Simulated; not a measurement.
## GePt (model cell, started as wurtzite): phonon inputs changed

Which inputs matter for the phonons of GePt (model cell, started as wurtzite), and which break the run?

Main program and level: unnamed code; DFT PBE, scalar-relativistic, plane waves, PAW.

The structure was built from a prototype and need not be the compound's stable phase.

## 1. Set-up

The structure is hexagonal, space group P6_3mc (No. 186). The conventional cell has a = 3.928 Å, b = 3.928 Å, c = 6.681 Å, α = 90.00°, β = 90.00°, γ = 120.00°. Pt has 4 Ge at 2.43 to 2.45 Å nearest. Nearest to Ge lie 4 Pt at 2.43 to 2.45 Å. Farther neighbours are not listed.

## 2. Linear response at the zone centre

The cell comes from relaxations at this level that are not shown. The zone centre comes first: it holds the modes that light can see, as far as symmetry allows. No field response is asked, since the mesh shows no gap.

Contents of input.yaml:

```yaml
crystal:
  lattice:
    - [3.9283139825, 2.8143e-06, 0.0]
    - [-1.9641594285, 3.4020182958, 0.0]
    - [0.0, 0.0, 6.680801802]
  atoms:
    - { symbol: Pt, position: [0.3333333333, 0.6666666667, 0.0037945852] }
    - { symbol: Pt, position: [0.6666666667, 0.3333333333, 0.5037945852] }
    - { symbol: Ge, position: [0.3333333333, 0.6666666667, 0.3712054148] }
    - { symbol: Ge, position: [0.6666666667, 0.3333333333, 0.8712054148] }
kpoints:
  mp_grid: { grid: [12, 12, 6] }
hamiltonian:
  xc: pbe
scf:
  occupations: { method: methfessel_paxton, width: 0.2 }
output:
  eigenvalues: true
phonons:
  method: dfpt
```

Launch:

```bash
dft run input.yaml --threads 4 --pin off --max-ram 7168MiB --backend cpu --events-out ev --progress --plain --runs-dir out
```

Numbers of over 12 decimals in the logs are rounded to 6 here.

The log of the run:

```text
Engine: dft, aarch64-unknown-linux-gnu
Pseudopotentials: kind: paw
Pseudopotential: Pt, paw, valence charge 18, recommended cutoff 420 eV (normal), Pt.paw
Pseudopotential: Ge, paw, valence charge 14, recommended cutoff 420 eV (normal), Ge.paw
Functional definition: PBE
  parameter kappa = 0.804
  parameter beta = 0.066725
  exchange = pbe_x(kappa = kappa, mu = beta*pi^2/3)
  correlation = pbe_c(beta = beta)
Crystal: 4 atoms, lattice volume = 89.284 Å³
Basis set: ecut = 420 eV, 1763 PW (Γ), exchange–correlation on 54×54×96 points (8 copies of the dense FFT grid, shifted against one another)
Bands: 39, of which v1, the nominal top of the filled ones, is band 32 counted from 1 (31 counted from 0)
Symmetry: 12 space group operations
k-points: 242 of 864 (irreducible under 2 space group operations, time reversal used)
Non-local potential: Pt, projectors of the file, l = 0: 3, l = 1: 2, l = 2: 2, l = 3: 1
Non-local potential: Ge, projectors of the file, l = 0: 2, l = 1: 2, l = 2: 3, l = 3: 1
PAW form: soft (Blöchl's): semilocal exchange-correlation on the pseudo side does not see the compensation charge
PAW one-centre angular grid: Pt, 590 points (default); XC on 64 Gauss nodes
PAW one-centre angular grid: Ge, 590 points (default); XC on 64 Gauss nodes
Initial density: superposition of atomic densities (neutral atoms: chi_scale 0, normalization atom), corrected by the library's trained network
Initial wavefunctions: pseudopotential atomic-orbital guess
Functional: x = pbe(κ = 0.804, μ = 0.219515), c = pbe(β = 0.066725)
SCF iter   1: F=—  HF=-33636.782124 eV  |F-HF|=—  |Δ(HF+E_count)|=         —  Δρ=2.43e-3  dr2=1.55e-3  ethr=1.77e-3  ⟨swp⟩=5.2  Hψ=33521  notcnv=0
preconditioner: auto → LDOS  [metal: Δε(μ)=0.018 eV  Ē_g=16.702 eV  σ=0.200 eV  W_gap=0.08  n_scr=22 (ndim 8)  ℏωp=27.2 eV  f_vac=0.047  D(μ)=1.47/eV (n_scr^D=2)  β→1.0]
SCF iter   2: F=—  HF=-33636.784613 eV  |F-HF|=—  |Δ(HF+E_count)|=   2.49e-3  S|Δr|=    0.00e0  Δρ=5.53e-4  dr2=3.53e-4  ethr=2.42e-6  ⟨swp⟩=2.9  Hψ=20445  notcnv=0
SCF iter   3: F=—  HF=-33636.784564 eV  |F-HF|=—  |Δ(HF+E_count)|=   4.93e-5  S|Δr|=    0.00e0  Δρ=3.14e-4  dr2=1.28e-4  ethr=5.51e-7  ⟨swp⟩=2.0  Hψ=16133  notcnv=0
SCF iter   4: F=—  HF=-33636.784529 eV  |F-HF|=—  |Δ(HF+E_count)|=   3.45e-5  S|Δr|=    0.00e0  Δρ=8.35e-5  dr2=9.28e-6  ethr=1.99e-7  ⟨swp⟩=2.0  Hψ=12044  notcnv=0
SCF iter   5: F=—  HF=-33636.784525 eV  |F-HF|=—  |Δ(HF+E_count)|=   4.61e-6  S|Δr|=    0.00e0  Δρ=2.35e-5  dr2=6.36e-7  ethr=1.45e-8  ⟨swp⟩=2.1  Hψ=13485  notcnv=0
SCF iter   6: F=—  HF=-33636.784528 eV  |F-HF|=—  |Δ(HF+E_count)|=   3.22e-6  S|Δr|=    0.00e0  Δρ=3.57e-6  dr2=1.26e-8  ethr=9.94e-10  ⟨swp⟩=2.1  Hψ=13042  notcnv=0
SCF iter   7: F=—  HF=-33636.784528 eV  |F-HF|=—  |Δ(HF+E_count)|=   9.14e-9  S|Δr|=    0.00e0  Δρ=1.80e-6  dr2=2.94e-9  ethr=1.96e-11  ⟨swp⟩=2.0  Hψ=15284  notcnv=0
SCF iter   8: F=—  HF=-33636.784528 eV  |F-HF|=—  |Δ(HF+E_count)|=   1.18e-9  S|Δr|=    0.00e0  Δρ=2.69e-7  dr2=3.95e-11  ethr=4.60e-12  ⟨swp⟩=2.0  Hψ=14868  notcnv=0
SCF iter   9: F=-33636.784528 eV  HF=-33636.784528 eV  |F-HF|=0.00e0  |Δ(HF+E_count)|=  4.37e-11  S|Δr|=    0.00e0  Δρ=6.20e-8  dr2=2.99e-12  ethr=1.00e-12  ⟨swp⟩=9.7  Hψ=42048  notcnv=0
SCF 1 converged in 9 iterations: F = -33636.784528 eV  dr2 = 2.99e-12
  greatest PAW one-centre occupation: 1.000 electrons in one spin orbital (limit 2), on the Pt atom at site 0 (counted from 0), in its partial waves of l = 0
DFPT response loops at Γ: preconditioner auto → Kerker (q_TF=auto, 2.581 Å⁻¹) (partly filled bands, converged f_vac=0.045); β = 1.00, the filter's whole step (`scf.mixing.beta` (0.50) is not read by the response loops under this deck's `scf.mixing.preconditioner`; to damp them name `kerker` or `kerker_dos`, under which they read `scf.mixing.beta`, and type it under 1.00, their step now; both keys bind the ground state too); Broyden in place of MSR1
SCF converged after 9 iterations
Stability not checked: this state was not tested for a lower state beside it, because cold or Methfessel-Paxton smearing, or corrected tetrahedra, fill the levels in a way that the test cannot read (fill_not_monotonic; see scf.lower_state_search)
Free energy (F): -33636.784528 eV
Harris-Foulkes:  -33636.784528 eV  (|F-HF|=0.00e0)
Internal energy: -33636.783991 eV  (E = F + TS)
E sigma→0 (E₀):  -33636.784394 eV
Entropy (-TS):   -0.000536 eV (-0.134 meV/atom)
Fermi energy:    11.310274 eV
Step filling:    the computed levels leave a gap of 0.0000 eV = 0.0 smearing widths at the electron count; against every level under it full and every level over it empty, smearing changes F+E_penalty+E_count by -0.577 meV and its σ→0 estimate by -0.443 meV
--- Per-component energies (eV) ---
  E_band       = -907.670527
  E_kinetic    = 1499.007378
  E_local      = -9545.256765  (includes V_loc(G=0)·N_el)
  E_nonlocal   = 1236.381541
  E_hartree    = 3919.984115
  E_xc         = -673.762605
  E_vxc        = -733.324771  (∫ρ·V_xc dr)
  E_paw        = -22948.319632  (= ΣΔE_a)
  E_vpaw       = -1204.447224  (= ΣTr[D̂ρ^β])
  E_aug_tail   = 0.001068  (compensation charges beyond the density's cutoff)
  E_ewald      = -7124.819091
  E_smearing   = -0.000536  (= −TS)
  E_closure    = 0.000000  (closes the sum)
  Σ components = -33636.784528   (vs F -33636.784528, Δ=0.00e0)
--- Band table (eV; the first three rows and the last of 242) ---
  k-point 0: bands = [... 28 lower, 8.6006, 8.6006, 8.8891, 14.6499, 14.6499, 15.6531, 16.4842, 16.8423, ... 3 higher]
  k-point 1: bands = [... 28 lower, 8.5859, 8.5859, 9.3560, 14.7570, 14.7570, 14.8329, 16.7830, 16.7830, ... 3 higher]
  k-point 2: bands = [... 28 lower, 8.5367, 8.5367, 10.4649, 13.4245, 15.0725, 15.0725, 16.1861, 16.1861, ... 3 higher]
  k-point 241: bands = [... 28 lower, 8.8292, 8.8292, 9.9529, 9.9529, 11.7126, 11.7126, 13.1596, 13.1596, ... 3 higher]
--- Phonons (Γ-DFPT): 4 representative perturbations + reference, on 242 of 864 k-points (Σ response iterations 14) ---
  k mesh reduced under 2 symmetry operations, with k and −k counted as one. Each operation leaves every solved perturbation unchanged. A smaller set is not used because it would not reduce the number of displacements times k-points to solve
  ASR residual: 9.565e-5 → 0.000e0 eV/Å²; symmetrization residual: 3.069e-4 eV/Å²
  ASR residual per site (eV/Å²): 6.25e-5 6.25e-5 9.56e-5 9.56e-5
  Γ frequencies (cm⁻¹): 0.00 0.00 0.00 11.00 11.00 113.27 202.96 209.80 209.80 216.01 216.01 221.96
  non-analytic LO–TO correction: not included (Born effective charges unavailable; polar crystals: no LO–TO splitting at Γ)
```

Wall time 2.2 min (4 threads of Arm Neoverse V1, shared host); peak memory 2.5 GiB.

Numbers from this step:

| Property | Result |
| --- | --- |
| volume per atom | 22.32 Å³ |
| gap on the k-mesh | 0 eV |
| sum-rule residual before enforcement | 9.56e-5 eV/Å² |
| point group | 6mm |
| highest optical mode at the zone centre (no LO-TO term) | 222.0 cm⁻¹ |
| lowest optical zone-centre mode | 11 cm⁻¹ |

Patterns of degenerate modes are one choice out of their space. The modes at Γ (shares of kinetic energy by element, %):

```tsv
mode	frequency (cm⁻¹)	symmetry	Pt %	Ge %
1	0.0	acoustic	73	27
2	0.0	acoustic	73	27
3	0.0	acoustic	73	27
4	11.0	E2	71	29
5	11.0	E2	71	29
6	113.3	B1	92	8
7	203.0	B1	8	92
8	209.8	E2	29	71
9	209.8	E2	29	71
10	216.0	E1	27	73
11	216.0	E1	27	73
12	222.0	A1	27	73
```

Displacements in mode 6 (113.3 cm⁻¹), the largest set to 1:
```
Pt1  0.00  0.00  1.00
Pt2  0.00  0.00 -1.00
Ge3  0.00  0.00  0.50
Ge4  0.00  0.00 -0.50
```

Displacements in mode 12 (222.0 cm⁻¹), the largest set to 1:
```
Pt1  0.00  0.00 -0.37
Pt2  0.00  0.00 -0.37
Ge3  0.00  0.00  1.00
Ge4  0.00  0.00  1.00
```

Before it was imposed, the acoustic sum rule was missed by 9.6e-5 eV/Å². Small misses are needed for a sound result but don't prove that mesh and cutoff are converged. The lowest optical mode is real, 11.0 cm⁻¹.

## 3. Phonons on a q mesh

Stability and thermal properties need the whole zone. Linear response on a 2×2×2 q mesh gives force constants as far as a supercell of that size would.

Edit input.yaml of step 2 so:

```diff
@@ -20 +20,9 @@
   method: dfpt
+  qmesh: [2, 2, 2]
+  temperatures: { t_max: 1000, t_step: 50 }
+  qpath:
+    path:
+      - [[0.0, 0.0, 0.0], [0.5, 0.0, 0.0], [0.33333333, 0.33333333, 0.0], [0.0, 0.0, 0.0], [0.0, 0.0, 0.5], [0.5, 0.0, 0.5], [0.33333333, 0.33333333, 0.5], [0.0, 0.0, 0.5]]
+      - [[0.5, 0.0, 0.5], [0.5, 0.0, 0.0]]
+      - [[0.33333333, 0.33333333, 0.5], [0.33333333, 0.33333333, 0.0]]
+    npoints: 10
```

The log of the run:

```text
Warning: phonons: the dynamical matrix that this run interpolates holds no multipole term above the dipole-dipole one, and a site of this crystal is no centre of inversion, so its interpolated transverse optical and acoustic branches and sound speeds can stay off near Gamma, and the density of states and the thermodynamics with them. What a run solves at a wave vector of phonons.qpoints, Gamma apart, where the deck admits one, is free of this, and under fd what a larger phonons.supercell samples
[...]
Crystal: 4 atoms, lattice volume = 89.284 Å³
Basis set: ecut = 420 eV, 1763 PW (Γ), exchange–correlation on 54×54×96 points (8 copies of the dense FFT grid, shifted against one another)
Bands: 39, of which v1, the nominal top of the filled ones, is band 32 counted from 1 (31 counted from 0)
Symmetry: 12 space group operations
k-points: 76 of 864 (time reversal used)
[...]
SCF iter   1: F=—  HF=-33636.782106 eV  |F-HF|=—  |Δ(HF+E_count)|=         —  Δρ=2.43e-3  dr2=1.54e-3  ethr=1.77e-3  ⟨swp⟩=5.2  Hψ=10506  notcnv=0
[...]
SCF iter   9: F=-33636.784528 eV  HF=-33636.784528 eV  |F-HF|=2.18e-11  |Δ(HF+E_count)|=  2.91e-11  S|Δr|=    0.00e0  Δρ=6.27e-8  dr2=3.11e-12  ethr=1.00e-12  ⟨swp⟩=9.7  Hψ=13431  notcnv=0
SCF 1 converged in 9 iterations: F = -33636.784528 eV  dr2 = 3.11e-12
[...]
iter 1 solved again at ethr=3.54e-7 eV; its pass at ethr=3.10e-3 eV (dr2=2.27e-4 eV) is discarded
SCF iter   1: F=—  HF=-33636.784523 eV  |F-HF|=—  |Δ(HF+E_count)|=         —  Δρ=5.47e-7  dr2=3.12e-10  ethr=3.54e-7  ⟨swp⟩=3.0  Hψ=17169  notcnv=0
eigensolver tolerance schedule: the retry pair's looser diagonalisation over-reported the residual by 726144.69 of it (diagonalisation noise at an unbounded share of the residual, at the tolerance the schedule requests for it); recorded, not acted on — ethr = c·dr2/N_el stays at c = 1.0e-1
[...]
SCF iter   2: F=—  HF=-33636.784528 eV  |F-HF|=—  |Δ(HF+E_count)|=   5.12e-6  S|Δr|=    0.00e0  Δρ=9.00e-7  dr2=9.83e-10  ethr=1.00e-12  ⟨swp⟩=3.6  Hψ=7869  notcnv=0
[...]
SCF iter   6: F=-33636.784528 eV  HF=-33636.784528 eV  |F-HF|=7.28e-12  |Δ(HF+E_count)|=  1.46e-11  S|Δr|=    0.00e0  Δρ=8.71e-9  dr2=7.28e-14  ethr=1.00e-12  ⟨swp⟩=2.5  Hψ=6046  notcnv=0
SCF 2 converged in 6 iterations: F = -33636.784528 eV  dr2 = 7.28e-14
[...]
phonons: the bands overlap, so this run is a metal and interpolates without the dipole-dipole term. If the crystal is really an insulator or semiconductor, its LO-TO splitting is missing
NSCF: frozen V_eff on 76 k-points
WARN: eigensolver did not converge (k=3): 1 band(s) unlocked after 20 sweeps at ethr=1.84e-12 eV (storage-precision floor; scheduled 1.00e-12 eV) (lowest unlocked band 38, counted from 0; max residual 5.72e-6 eV among the unlocked bands, 5.72e-6 eV over every band; other slots of this pass that fall short are told together in one closing line; warning suppressed until the next SCF loop or pass starts)
[...]
DFPT response loops at q = (0, 0, 0) (fractional): preconditioner auto → Kerker (q_TF=auto, 2.581 Å⁻¹) (partly filled bands, converged f_vac=0.045); β = 1.00, the filter's whole step (`scf.mixing.beta` (0.50) is not read by the response loops under this deck's `scf.mixing.preconditioner`; to damp them name `kerker` or `kerker_dos`, under which they read `scf.mixing.beta`, and type it under 1.00, their step now; both keys bind the ground state too); Broyden in place of MSR1
[...]
SCF converged after 9 iterations
[...]
Free energy (F): -33636.784528 eV
[...]
Internal energy: -33636.783991 eV  (E = F + TS)
E sigma→0 (E₀):  -33636.784394 eV
Entropy (-TS):   -0.000536 eV (-0.134 meV/atom)
Fermi energy:    11.310274 eV
[...]
--- Band table (eV; the first three rows and the last of 76) ---
  k-point 0: bands = [... 28 lower, 8.6006, 8.6006, 8.8891, 14.6499, 14.6499, 15.6531, 16.4842, 16.8423, ... 3 higher]
  k-point 1: bands = [... 28 lower, 8.5859, 8.5859, 9.3560, 14.7570, 14.7570, 14.8329, 16.7830, 16.7830, ... 3 higher]
  k-point 2: bands = [... 28 lower, 8.5367, 8.5367, 10.4649, 13.4245, 15.0725, 15.0725, 16.1861, 16.1861, ... 3 higher]
  k-point 75: bands = [... 28 lower, 8.8407, 8.8407, 9.8261, 9.8261, 10.9516, 10.9516, 13.2772, 13.2772, ... 3 higher]
--- Phonons (Γ-DFPT): 4 representative perturbations + reference (Σ response iterations 14) ---
  ASR residual: 6.990e-5 → 0.000e0 eV/Å²; symmetrization residual: 2.665e-5 eV/Å²
  ASR residual per site (eV/Å²): 6.99e-5 6.99e-5 5.10e-5 5.10e-5
[...]
--- Phonons (arbitrary-q DFPT): 4 irreducible q on the 2×2×2 mesh ---
  q = [0.0000, 0.0000, 0.0000] (star 1, of the zone-centre solve; hermiticity 5.20e-6, symmetrization 2.38e-7): -0.00 -0.00 0.00 11.01 11.01 113.27 202.96 209.80 209.80 216.00 216.00 221.96
  q = [0.0000, 0.0000, -0.5000] (star 1, 4 solved perturbations in 1072 linear systems a pass and spin channel, the states on 436 of 864 k-point pairs; hermiticity 1.98e-6, symmetrization 1.25e-6): 8.60 8.60 8.60 8.60 76.89 76.89 213.62 213.62 213.62 213.62 220.43 220.43
[...]
sum rule: each row above includes the acoustic sum rule's correction from the zone centre's row sums; it moved no ω² by more than (0.44 cm⁻¹)²
  mesh force constants: q→R imaginary residual 8.64e-18; ASR residual 6.990e-5 → 0.000e0 eV/Å²; symmetrization residual 2.683e-15 eV/Å²
  interpolated dispersion: 93 rows × 12 modes
  density of states and harmonic sums: on the 18×18×10 q-mesh, interpolated from the force constants of a 2×2×2 supercell (no non-analytic term)
  largest difference from the sums on the solved wave vectors: F 5.87e-2 eV, S 8.26e-5 and C_V 1.31e-5 eV/K
  zero-point energy: 0.093745 eV/cell   skipped modes (ω ≤ 0): 363, of them read as no rigid motion or as one in doubt: 360 (1.722e0 modes/cell left out, lowest -26.34 cm⁻¹)   left out of the sums: 1.44e-1 of the cell's modes: C_V's classical limit lies that fraction below 3 k_B per atom; for a crystal, a wire or a layer, F and S can be off by more, and a phonons.interpolated_qmesh denser along its periods is the remedy for the sampling
```

Wall time 13 min (4 threads); peak memory 3.4 GiB.

Numbers from this step:

- sum-rule residual before enforcement: 6.99e-5 eV/Å²
- lowest frequency on the path: -26.47 cm⁻¹
- highest frequency on the path or at a solved wavevector: 222.8 cm⁻¹
- lowest optical zone-centre mode: 11.01 cm⁻¹
- lowest mode on the q mesh (acoustic modes at Γ apart): -21.76 cm⁻¹

Frequencies (cm⁻¹) solved at each irreducible wavevector; negative means imaginary. Frequencies by wavevector, by row:

```tsv
q in reciprocal lattice units	star	mode 1	mode 2	mode 3	mode 4	mode 10	mode 11	mode 12
0 0 0	1	0	0	0	11	216	216	222
0 0 -0.5	1	8.6	8.6	8.6	8.6	213.6	220.4	220.4
0 -0.5 0	3	-21.8	-19.9	15.2	17.9	211.2	212	215.3
0 -0.5 -0.5	3	-5.6	-5.6	11.9	11.9	207.1	213.1	213.1
```

Symmetry leaves 4 wavevectors to solve. The lowest mode among them, the acoustic zeros apart, lies at q = (0, -0.5, 0) and is imaginary, 21.8i cm⁻¹, so the energy falls along it. Between them the interpolated path dips to 26i cm⁻¹.

(Continued in part 2 of 2.)

[Logs are printed without paths, hosts, clocks, repeated set-up lines and the standing remarks that a program may print on its own settings, such as how far it seeks lower states.]

[Hosts, paths, dates, database ids (printed as entryN), source tags and the programs' standing remarks are cut or masked in the printed files.]
